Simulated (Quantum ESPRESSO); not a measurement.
# Ga2S2, 2 layers, AA' stacking, stepped through the field along the normal, part 3 of 4

Wanted: a table for Ga2S2, 2 layers, AA' stacking against the field along the normal, and what can be fitted to it.

Quantum ESPRESSO 7.5; plane-wave DFT, PBE, GBRV ultrasoft pseudopotentials.

So far. Step 2 (Variable-cell relaxation of the reference):  The last row is no step: it is a fresh SCF in the final cell with a new plane-wave basis, -0 meV from the row before.

## 5. Band structure, 0 V/Å

Bands along a path place the edges.

Input file m0.bands.in:

```
&control
  prefix = 'm0.bands'
  outdir = './out'
  pseudo_dir = './pseudo'
  calculation = 'bands'
  tefield = .true.
  dipfield = .true.
/
&system
  ibrav = 0
  nat = 8
  ntyp = 2
  ecutwfc = 40
  ecutrho = 200
  occupations = 'smearing'
  smearing = 'fd'
  degauss = 0.002
  edir = 3
  emaxpos = 0.97
  eopreg = 0.04
  eamp = 0.0
  nbnd = 56
/
&electrons
  conv_thr = 1e-07
  mixing_beta = 0.4
  electron_maxstep = 120
  mixing_mode = 'local-TF'
/
ATOMIC_SPECIES
  S   32.0600  s_pbe_v1.4.uspp.F.UPF
  Ga  69.7230  ga_pbe_v1.4.uspp.F.UPF
CELL_PARAMETERS angstrom
  3.58956031700000 0.00000000000000 0.00000000000000
  -1.79478015800000 3.10865042300000 0.00000000000000
  0.00000000000000 0.00000000000000 29.07750322100000
ATOMIC_POSITIONS crystal
  S   0.333333333300 0.666666666700 0.286504982100
  Ga  0.000000000000 0.000000000000 0.324155604500
  Ga  0.000000000000 0.000000000000 0.408438148000
  S   0.333333333300 0.666666666700 0.445968857800
  S   0.000000000000 0.000000000000 0.554031142200
  Ga  0.333333333300 0.666666666700 0.591561852000
  Ga  0.333333333300 0.666666666700 0.675844395500
  S   0.000000000000 0.000000000000 0.713495017900
K_POINTS crystal_b
4
  0.0000000000 0.0000000000 0.0000000000 10
  0.5000000000 0.0000000000 0.0000000000 10
  0.3333333333 0.3333333333 0.0000000000 10
  0.0000000000 0.0000000000 0.0000000000 1
```

Launch:

```bash
$ cp -r out/m0.scf.save out/m0.bands.save
$ cp out/m0.scf.xml out/m0.bands.xml
$ OMP_NUM_THREADS=1 mpirun -n 4 pw.x -nk 4 -in m0.bands.in > m0.bands.out
```

Output:

```text
[banner, memory and clock lines left out]
Program PWSCF v.7.5 starts

          URL

     Presently no symmetry can be used with electric field

     Atomic positions and unit cell read from directory:
     ./out/m0.bands.save/

     G-vector sticks info

     bravais-lattice index     =            0
     lattice parameter (alat)  =       6.7833  a.u.
     unit-cell volume          =    2189.6104 (a.u.)^3
     number of atoms/cell      =            8
     number of atomic types    =            2
     number of electrons       =       100.00
     number of Kohn-Sham states=           56
     kinetic-energy cutoff     =      40.0000  Ry
     charge density cutoff     =     200.0000  Ry
     Exchange-correlation=  SLA  PW   PBX  PBC
                           (   1   4   3   4   0   0   0)

     celldm(1)=   6.783286  celldm(2)=   0.000000  celldm(3)=   0.000000
     celldm(4)=   0.000000  celldm(5)=   0.000000  celldm(6)=   0.000000

     crystal axes: (cart. coord. in units of alat)
               a(1) = (   1.000000   0.000000   0.000000 )
               a(2) = (  -0.500000   0.866025   0.000000 )
               a(3) = (   0.000000   0.000000   8.100575 )

     reciprocal axes: (cart. coord. in units 2 pi/alat)
               b(1) = (  1.000000  0.577350 -0.000000 )
               b(2) = (  0.000000  1.154701  0.000000 )
               b(3) = (  0.000000 -0.000000  0.123448 )

     PseudoPot. # 1 for S  read from file:
     ./pseudo/s_pbe_v1.4.uspp.F.UPF
     Pseudo is Ultrasoft + core correction, Zval =  6.0
     Generated by new atomic code, or converted to UPF format
     Using radial grid of  907 points,  6 beta functions with:
                l(1) =   0
                l(2) =   0
                l(3) =   1
                l(4) =   1
                l(5) =   2
                l(6) =   2
     Q(r) pseudized with  8 coefficients,  rinner =    1.300   1.300   1.300
                                                       1.300   1.300

     PseudoPot. # 2 for Ga read from file:
     ./pseudo/ga_pbe_v1.4.uspp.F.UPF
     Pseudo is Ultrasoft + core correction, Zval = 19.0
     Generated by new atomic code, or converted to UPF format
     Using radial grid of  871 points,  6 beta functions with:
                l(1) =   0
                l(2) =   0
                l(3) =   1
                l(4) =   1
                l(5) =   2
                l(6) =   2
     Q(r) pseudized with  8 coefficients,  rinner =    1.250   1.250   1.250
                                                       1.250   1.250

     atomic species   valence    mass     pseudopotential
     S                 6.00    32.06000     S ( 1.00)
     Ga               19.00    69.72300     Ga( 1.00)

     No symmetry found

   Cartesian axes

     site n.     atom                  positions (alat units)
         1        S      tau(   1) = (   0.0000000   0.5773503   2.3208551  )
         2        Ga     tau(   2) = (   0.0000000   0.0000000   2.6258468  )
         3        Ga     tau(   3) = (   0.0000000   0.0000000   3.3085839  )
         4        S      tau(   4) = (   0.0000000   0.5773503   3.6126043  )
         5        S      tau(   5) = (   0.0000000   0.0000000   4.4879709  )
         6        Ga     tau(   6) = (   0.0000000   0.5773503   4.7919913  )
         7        Ga     tau(   7) = (   0.0000000   0.5773503   5.4747283  )
         8        S      tau(   8) = (   0.0000000   0.0000000   5.7797200  )

     number of k points=    31  Fermi-Dirac smearing, width (Ry)=  0.0020
                       cart. coord. in units 2pi/alat
        k(    1) = (   0.0000000   0.0000000   0.0000000), wk =   0.0645161
        k(    2) = (   0.0500000   0.0288675   0.0000000), wk =   0.0645161
        k(    3) = (   0.1000000   0.0577350   0.0000000), wk =   0.0645161
        k(    4) = (   0.1500000   0.0866025   0.0000000), wk =   0.0645161
        k(    5) = (   0.2000000   0.1154701   0.0000000), wk =   0.0645161
        k(    6) = (   0.2500000   0.1443376   0.0000000), wk =   0.0645161
        k(    7) = (   0.3000000   0.1732051   0.0000000), wk =   0.0645161
        k(    8) = (   0.3500000   0.2020726   0.0000000), wk =   0.0645161
        k(    9) = (   0.4000000   0.2309401   0.0000000), wk =   0.0645161
        k(   10) = (   0.4500000   0.2598076   0.0000000), wk =   0.0645161
        k(   11) = (   0.5000000   0.2886751   0.0000000), wk =   0.0645161
        k(   12) = (   0.4833333   0.3175426   0.0000000), wk =   0.0645161
        k(   13) = (   0.4666667   0.3464102   0.0000000), wk =   0.0645161
        k(   14) = (   0.4500000   0.3752777   0.0000000), wk =   0.0645161
        k(   15) = (   0.4333333   0.4041452   0.0000000), wk =   0.0645161
        k(   16) = (   0.4166667   0.4330127   0.0000000), wk =   0.0645161
        k(   17) = (   0.4000000   0.4618802   0.0000000), wk =   0.0645161
        k(   18) = (   0.3833333   0.4907477   0.0000000), wk =   0.0645161
        k(   19) = (   0.3666667   0.5196152   0.0000000), wk =   0.0645161
        k(   20) = (   0.3500000   0.5484828   0.0000000), wk =   0.0645161
        k(   21) = (   0.3333333   0.5773503   0.0000000), wk =   0.0645161
        k(   22) = (   0.3000000   0.5196152   0.0000000), wk =   0.0645161
        k(   23) = (   0.2666667   0.4618802   0.0000000), wk =   0.0645161
        k(   24) = (   0.2333333   0.4041452   0.0000000), wk =   0.0645161
        k(   25) = (   0.2000000   0.3464102   0.0000000), wk =   0.0645161
        k(   26) = (   0.1666667   0.2886751   0.0000000), wk =   0.0645161
        k(   27) = (   0.1333333   0.2309401   0.0000000), wk =   0.0645161
        k(   28) = (   0.1000000   0.1732051   0.0000000), wk =   0.0645161
        k(   29) = (   0.0666667   0.1154701   0.0000000), wk =   0.0645161
        k(   30) = (   0.0333333   0.0577350   0.0000000), wk =   0.0645161
        k(   31) = (   0.0000000   0.0000000   0.0000000), wk =   0.0645161

     Dense  grid:   104611 G-vectors     FFT dimensions: (  32,  32, 250)

     Smooth grid:    74963 G-vectors     FFT dimensions: (  27,  27, 225)

     Check: negative core charge=   -0.000001

     The potential is recalculated from file :
     ./out/m0.bands.save/charge-density

     negative rho (up, down):  4.175E-04 0.000E+00

     Adding external electric field

     Computed dipole along edir(3) :
        Dipole                0.0000 Ry au,          0.0000 Debye
        Dipole field          0.0000 Ry au,

        Potential amp.       -0.0000 Ry
        Total length         52.7506 bohr

     Starting wfcs are   64 randomized atomic wfcs

     Band Structure Calculation
     Davidson diagonalization with overlap

     ethr =  1.00E-10,  avg # of iterations = 54.3

[...]
-13.7334 -13.7332 -13.6778 -13.6776 -13.6009 -13.6008 -13.5623 -13.5622
   -13.5499 -13.5498 -13.4831 -13.4829 -13.4593 -13.4592 -13.3193 -13.3192
   -11.0816 -11.0505 -10.9572 -10.9409  -6.2258  -6.1959  -5.3683  -5.3351
    -3.5153  -3.4244  -3.0857  -2.9892  -2.1412  -1.8830  -1.3174  -1.2328
    -0.9025  -0.7417   3.1803   3.3532   4.0367   4.2244   5.3075   5.4425

          k = 0.3667 0.5196 0.0000 (  9365 PWs)   bands (ev):

   -93.1949 -93.1948 -93.1946 -93.1946 -93.1793 -93.1792 -93.1791 -93.1790
   -93.1530 -93.1530 -93.1317 -93.1316 -13.9547 -13.9536 -13.8845 -13.8838
   -13.7331 -13.7329 -13.6798 -13.6795 -13.5975 -13.5975 -13.5649 -13.5648
   -13.5512 -13.5511 -13.4798 -13.4796 -13.4624 -13.4623 -13.3188 -13.3187
   -11.0421 -11.0196 -10.9243 -10.9129  -6.2006  -6.1790  -5.3350  -5.3116
    -3.6724  -3.5756  -3.2571  -3.1592  -2.0459  -1.8303  -1.2864  -1.2484
    -0.9056  -0.7879   3.0794   3.3007   4.1432   4.2659   5.3123   5.4403

          k = 0.3500 0.5485 0.0000 (  9395 PWs)   bands (ev):

   -93.1948 -93.1948 -93.1948 -93.1947 -93.1793 -93.1792 -93.1792 -93.1792
   -93.1531 -93.1530 -93.1317 -93.1316 -13.9545 -13.9539 -13.8849 -13.8846
   -13.7329 -13.7327 -13.6810 -13.6807 -13.5952 -13.5952 -13.5668 -13.5667
   -13.5518 -13.5517 -13.4771 -13.4769 -13.4650 -13.4649 -13.3185 -13.3184
   -11.0120 -10.9999 -10.9002 -10.8942  -6.1855  -6.1740  -5.3149  -5.3028
    -3.7707  -3.6716  -3.3631  -3.2641  -1.9420  -1.8105  -1.2677  -1.2620
    -0.9036  -0.8408   3.0103   3.2549   4.2177   4.2760   5.3452   5.4241

          k = 0.3333 0.5774 0.0000 (  9417 PWs)   bands (ev):

   -93.1949 -93.1949 -93.1948 -93.1948 -93.1793 -93.1793 -93.1792 -93.1792
   -93.1531 -93.1530 -93.1317 -93.1317 -13.9543 -13.9543 -13.8850 -13.8850
   -13.7328 -13.7327 -13.6814 -13.6812 -13.5944 -13.5944 -13.5674 -13.5674
   -13.5520 -13.5519 -13.4759 -13.4757 -13.4661 -13.4660 -13.3183 -13.3183
   -10.9965 -10.9965 -10.8892 -10.8891  -6.1780  -6.1779  -5.3058  -5.3058
    -3.8037  -3.7040  -3.3981  -3.2986  -1.8508  -1.8507  -1.2642  -1.2642
    -0.8846  -0.8846   2.9860   3.2370   4.2595   4.2596   5.3893   5.3893

          k = 0.3000 0.5196 0.0000 (  9381 PWs)   bands (ev):

   -93.1949 -93.1948 -93.1947 -93.1947 -93.1793 -93.1792 -93.1792 -93.1791
   -93.1531 -93.1530 -93.1317 -93.1316 -13.9540 -13.9528 -13.8839 -13.8831
   -13.7332 -13.7330 -13.6800 -13.6798 -13.5968 -13.5967 -13.5658 -13.5657
   -13.5517 -13.5516 -13.4793 -13.4790 -13.4628 -13.4627 -13.3191 -13.3191
   -11.0559 -11.0289 -10.9351 -10.9212  -6.1771  -6.1520  -5.3040  -5.2796
    -3.6831  -3.5848  -3.2752  -3.1778  -2.1061  -1.8529  -1.2957  -1.2277
    -0.8831  -0.7403   3.0807   3.3148   4.1869   4.2794   5.2605   5.4615

          k = 0.2667 0.4619 0.0000 (  9357 PWs)   bands (ev):

   -93.1948 -93.1948 -93.1946 -93.1946 -93.1793 -93.1792 -93.1791 -93.1790
   -93.1531 -93.1530 -93.1317 -93.1316 -13.9505 -13.9478 -13.8786 -13.8770
   -13.7345 -13.7342 -13.6765 -13.6763 -13.6007 -13.6006 -13.5642 -13.5641
   -13.5519 -13.5518 -13.4841 -13.4838 -13.4578 -13.4577 -13.3223 -13.3223
   -11.2154 -11.1639 -11.0695 -11.0394  -6.0981  -6.0508  -5.2053  -5.1574
    -3.3692  -3.2737  -2.9672  -2.8751  -2.4698  -2.1283  -1.4319  -1.1754
    -0.6953  -0.4792   3.3288   3.5246   4.1390   4.2993   5.0885   5.4706

          k = 0.2333 0.4041 0.0000 (  9347 PWs)   bands (ev):

   -93.1949 -93.1948 -93.1945 -93.1945 -93.1793 -93.1792 -93.1790 -93.1789
   -93.1530 -93.1529 -93.1317 -93.1316 -13.9415 -13.9374 -13.8675 -13.8648
   -13.7365 -13.7361 -13.6721 -13.6719 -13.6035 -13.6034 -13.5656 -13.5655
   -13.5537 -13.5536 -13.4876 -13.4873 -13.4533 -13.4532 -13.3290 -13.3289
   -11.4622 -11.3927 -11.2855 -11.2396  -5.9100  -5.8521  -4.9508  -4.8819
    -2.9330  -2.8399  -2.8144  -2.5528  -2.4677  -2.4529  -1.6365  -1.2374
    -0.3675  -0.1991   3.6404   3.7920   4.1658   4.3605   4.9749   5.4467

          k = 0.2000 0.3464 0.0000 (  9327 PWs)   bands (ev):

   -93.1948 -93.1947 -93.1945 -93.1944 -93.1792 -93.1791 -93.1789 -93.1789
   -93.1530 -93.1529 -93.1317 -93.1316 -13.9258 -13.9204 -13.8492 -13.8455
   -13.7388 -13.7381 -13.6681 -13.6679 -13.6043 -13.6042 -13.5704 -13.5703
   -13.5580 -13.5579 -13.4894 -13.4889 -13.4495 -13.4494 -13.3398 -13.3398
   -11.7615 -11.6808 -11.5543 -11.4956  -5.6576  -5.6150  -4.5415  -4.4566
    -3.0306  -2.6824  -2.4275  -2.3387  -2.0892  -2.0108  -1.8578  -1.3595
    -0.0223   0.0341   3.8981   4.0281   4.2478   4.4235   5.0520   5.4802

          k = 0.1667 0.2887 0.0000 (  9327 PWs)   bands (ev):

   -93.1947 -93.1947 -93.1945 -93.1944 -93.1792 -93.1791 -93.1789 -93.1788
   -93.1531 -93.1529 -93.1317 -93.1316 -13.9033 -13.8968 -13.8230 -13.8183
   -13.7402 -13.7393 -13.6654 -13.6652 -13.6030 -13.6030 -13.5779 -13.5778
   -13.5645 -13.5644 -13.4897 -13.4890 -13.4464 -13.4463 -13.3553 -13.3552
   -12.0755 -11.9883 -11.8406 -11.7726  -5.4559  -5.4425  -4.0175  -3.9318
    -2.9928  -2.6962  -2.0435  -1.9063  -1.8227  -1.6143  -1.5549  -1.4819
     0.1823   0.2778   4.0795   4.1990   4.3304   4.4278   5.2994   5.5634

          k = 0.1333 0.2309 0.0000 (  9341 PWs)   bands (ev):

   -93.1947 -93.1946 -93.1944 -93.1944 -93.1791 -93.1791 -93.1789 -93.1788
   -93.1531 -93.1530 -93.1317 -93.1316 -13.8757 -13.8690 -13.7887 -13.7828
   -13.7385 -13.7374 -13.6648 -13.6646 -13.6003 -13.6002 -13.5869 -13.5869
   -13.5721 -13.5720 -13.4895 -13.4885 -13.4439 -13.4438 -13.3750 -13.3748
   -12.3737 -12.2828 -12.1136 -12.0393  -5.4469  -5.3540  -3.4531  -3.4336
    -2.6422  -2.4196  -2.0687  -1.5547  -1.4190  -1.3403  -1.1810  -1.1237
     0.2385   0.4986   4.2733   4.2819   4.3353   4.4336   5.4437   5.5173

          k = 0.1000 0.1732 0.0000 (  9321 PWs)   bands (ev):

   -93.1946 -93.1945 -93.1944 -93.1944 -93.1790 -93.1789 -93.1789 -93.1788
   -93.1531 -93.1529 -93.1317 -93.1316 -13.8476 -13.8420 -13.7480 -13.7400
   -13.7285 -13.7279 -13.6663 -13.6662 -13.5972 -13.5971 -13.5956 -13.5955
   -13.5791 -13.5790 -13.4911 -13.4895 -13.4420 -13.4419 -13.3979 -13.3978
   -12.6344 -12.5411 -12.3500 -12.2714  -5.5376  -5.3817  -3.1836  -2.9822
    -2.0455  -1.8943  -1.7578  -1.4465  -1.0111  -0.9372  -0.8207  -0.7731
     0.2233   0.6300   4.0195   4.1416   4.6093   4.6618   5.2842   5.2951

          k = 0.0667 0.1155 0.0000 (  9321 PWs)   bands (ev):

   -93.1945 -93.1944 -93.1944 -93.1944 -93.1789 -93.1788 -93.1788 -93.1788
   -93.1531 -93.1530 -93.1318 -93.1316 -13.8270 -13.8233 -13.7140 -13.7090
   -13.6934 -13.6899 -13.6692 -13.6691 -13.6044 -13.6044 -13.5929 -13.5928
   -13.5844 -13.5843 -13.5001 -13.4970 -13.4407 -13.4406 -13.4206 -13.4205
   -12.8416 -12.7460 -12.5324 -12.4510  -5.6471  -5.4544  -3.1626  -2.7409
    -1.3480  -1.2574  -1.1738  -1.0758  -0.7146  -0.6444  -0.5582  -0.5185
     0.1641   0.6830   3.5777   3.8156   4.6281   4.7175   5.1920   5.2854

          k = 0.0333 0.0577 0.0000 (  9303 PWs)   bands (ev):

   -93.1944 -93.1944 -93.1943 -93.1943 -93.1788 -93.1788 -93.1787 -93.1787
   -93.1530 -93.1529 -93.1318 -93.1316 -13.8172 -13.8148 -13.6861 -13.6844
   -13.6718 -13.6717 -13.6437 -13.6404 -13.6100 -13.6100 -13.5902 -13.5901
   -13.5875 -13.5874 -13.5241 -13.5177 -13.4399 -13.4398 -13.4354 -13.4353
   -12.9794 -12.8812 -12.6478 -12.5647  -5.7269  -5.5161  -3.1952  -2.6719
    -0.7221  -0.7076  -0.5949  -0.5921  -0.5391  -0.4715  -0.4020  -0.3674
     0.0702   0.6775   3.1102   3.4332   4.2139   4.3117   5.5593   5.6254

          k = 0.0000 0.0000 0.0000 (  9279 PWs)   bands (ev):

   -93.1943 -93.1943 -93.1943 -93.1943 -93.1788 -93.1788 -93.1787 -93.1787
   -93.1530 -93.1529 -93.1317 -93.1316 -13.8146 -13.8127 -13.6729 -13.6729
   -13.6728 -13.6728 -13.6120 -13.6120 -13.6120 -13.6120 -13.5885 -13.5885
   -13.5884 -13.5884 -13.5481 -13.5370 -13.4396 -13.4396 -13.4395 -13.4395
   -13.0289 -12.9294 -12.6873 -12.6036  -5.7556  -5.5393  -3.2110  -2.6608
    -0.4831  -0.4831  -0.4153  -0.4153  -0.3507  -0.3507  -0.3180  -0.3180
    -0.0265   0.6565   2.8865   3.2495   4.0036   4.1033   5.7521   5.7521

     XML data file, pseudopotentials, collected wavefunctions

                                        0.00s GPU  (     636 calls)
```

Run time: 1.9 min. Hardware: 4 MPI ranks of Arm Neoverse V1, shared host; peak memory 0.6 GiB; 7.6 min of CPU time.

Numbers from this step:

```
valence top, on the run's zero : 0.6858 eV
```

Band numbers count within the set of bands kept for display. Electronic bands along the path, in eV, zero at the highest filled level of the SCF mesh; v1 is the highest filled band, c1 the lowest empty one:

| point | v4 | v3 | v2 | v1 | c1 | c2 | c3 | c4 |
| --- | --- | --- | --- | --- | --- | --- | --- | --- |
| Γ | -1.00 | -1.00 | -0.71 | -0.03 | 2.20 | 2.56 | 3.32 | 3.42 |
| halfway | -1.71 | -1.65 | -0.49 | -0.29 | 2.83 | 3.03 | 3.25 | 3.29 |
| M | -2.16 | -2.04 | -1.63 | -1.39 | 2.11 | 2.27 | 2.40 | 2.64 |
| halfway | -2.08 | -1.91 | -1.59 | -1.38 | 2.67 | 2.68 | 3.06 | 3.35 |
| K | -1.95 | -1.95 | -1.57 | -1.57 | 2.30 | 2.55 | 3.57 | 3.57 |
| halfway | -2.24 | -2.17 | -0.50 | -0.41 | 3.39 | 3.51 | 3.64 | 3.74 |
| Γ | -1.00 | -1.00 | -0.71 | -0.03 | 2.20 | 2.56 | 3.32 | 3.42 |

Along this path the valence top lies between Γ and M and the conduction bottom at M.

## 6. Self-consistent run, 0.05 V/Å

Input file m1.scf.in:

```
&control
  prefix = 'm1.scf'
  outdir = './out'
  pseudo_dir = './pseudo'
  calculation = 'scf'
  tprnfor = .true.
  tefield = .true.
  dipfield = .true.
/
&system
  ibrav = 0
  nat = 8
  ntyp = 2
  ecutwfc = 40
  ecutrho = 200
  occupations = 'smearing'
  smearing = 'fd'
  degauss = 0.002
  edir = 3
  emaxpos = 0.97
  eopreg = 0.04
  eamp = 0.00097235
  nbnd = 56
/
&electrons
  conv_thr = 1e-09
  mixing_beta = 0.4
  electron_maxstep = 120
  mixing_mode = 'plain'
  startingpot = 'file'
/
ATOMIC_SPECIES
  S   32.0600  s_pbe_v1.4.uspp.F.UPF
  Ga  69.7230  ga_pbe_v1.4.uspp.F.UPF
CELL_PARAMETERS angstrom
  3.58956031700000 0.00000000000000 0.00000000000000
  -1.79478015800000 3.10865042300000 0.00000000000000
  0.00000000000000 0.00000000000000 29.07750322100000
ATOMIC_POSITIONS crystal
  S   0.333333333300 0.666666666700 0.286504982100
  Ga  0.000000000000 0.000000000000 0.324155604500
  Ga  0.000000000000 0.000000000000 0.408438148000
  S   0.333333333300 0.666666666700 0.445968857800
  S   0.000000000000 0.000000000000 0.554031142200
  Ga  0.333333333300 0.666666666700 0.591561852000
  Ga  0.333333333300 0.666666666700 0.675844395500
  S   0.000000000000 0.000000000000 0.713495017900
K_POINTS automatic
  12 12 1 0 0 0
```

Launch:

```bash
$ cp -r out/m0.scf.save out/m1.scf.save
$ OMP_NUM_THREADS=1 mpirun -n 4 pw.x -nk 4 -in m1.scf.in > m1.scf.out
```

Output:

```text
[banner, memory and clock lines left out]
Program PWSCF v.7.5 starts
[...]
number of electrons       =       100.00
     number of Kohn-Sham states=           56
     kinetic-energy cutoff     =      40.0000  Ry
     charge density cutoff     =     200.0000  Ry
[...]
number of k points=    74  Fermi-Dirac smearing, width (Ry)=  0.0020
[...]
Dense  grid:   104611 G-vectors     FFT dimensions: (  32,  32, 250)
[...]
The initial density is read from file :
[...]
negative rho (up, down):  4.175E-04 0.000E+00
[...]
Starting wfcs are   64 randomized atomic wfcs
[...]
negative rho (up, down):  4.175E-04 0.000E+00
[...]
estimated scf accuracy    <       0.00395812 Ry
[...]
negative rho (up, down):  4.175E-04 0.000E+00
[...]
estimated scf accuracy    <       0.02141507 Ry
[...]
negative rho (up, down):  4.175E-04 0.000E+00
[...]
estimated scf accuracy    <       0.00000648 Ry
[...]
negative rho (up, down):  4.175E-04 0.000E+00
[...]
estimated scf accuracy    <       0.00000127 Ry
[...]
negative rho (up, down):  4.175E-04 0.000E+00
[...]
estimated scf accuracy    <       0.00000051 Ry
[...]
negative rho (up, down):  4.175E-04 0.000E+00
[...]
estimated scf accuracy    <       0.00000012 Ry
[...]
negative rho (up, down):  4.175E-04 0.000E+00
[...]
estimated scf accuracy    <          5.7E-09 Ry
[...]
negative rho (up, down):  4.175E-04 0.000E+00
[...]
estimated scf accuracy    <          2.1E-09 Ry
[...]
negative rho (up, down):  4.175E-04 0.000E+00
[...]
Computed dipole along edir(3) :
        Dipole                0.0736 Ry au,          0.1870 Debye
        Dipole field          0.0004 Ry au,
        E field amplitude [Ha a.u.]:  9.7235E-04
        Potential amp.        0.0580 Ry
        Total length         52.7506 bohr
[...]
the Fermi energy is     1.5600 ev
!    total energy              =   -1758.13724490 Ry
     estimated scf accuracy    <          6.6E-10 Ry
     smearing contrib. (-TS)   =      -0.00000000 Ry
     internal energy E=F+TS    =   -1758.13724490 Ry
[...]
one-electron contribution =   -8929.63909483 Ry
     hartree contribution      =    4476.12899822 Ry
     xc contribution           =    -228.00353924 Ry
     ewald contribution        =    2923.37650294 Ry
     electric field correction =      -0.00011200 Ry
     convergence has been achieved in   9 iterations
     negative rho (up, down):  4.175E-04 0.000E+00
[...]
Total force =     0.005694     Total SCF correction =     0.000156
[...]
```

Elapsed: 4.9 min, on 4 MPI ranks; peak memory 1.3 GiB; 20 min of CPU time.

Numbers from this step:

```
free energy                          : -23920.6758 eV
Fermi energy                         : 1.56 eV
dipole along the normal              : 0.03893 e·Å
valence top, on the run's zero       : 0.6958 eV
conduction bottom, on the run's zero : 2.800 eV
gap by band count                    : 2.104 eV
```

(Continued in part 4 of 4.)

[Logs are printed without paths, hosts, clocks, repeated set-up lines and the standing remarks that a program may print on its own settings, such as how far it seeks lower states.]

[Hosts, paths, dates, database ids (printed as entryN), source tags and the programs' standing remarks are cut or masked in the printed files.]

[Maps of the electrostatic potential energy from the unnamed code leave out the sawtooth potential of an applied field or a dipole correction, so their vacuum need not be flat; planar profiles and work functions include it.]
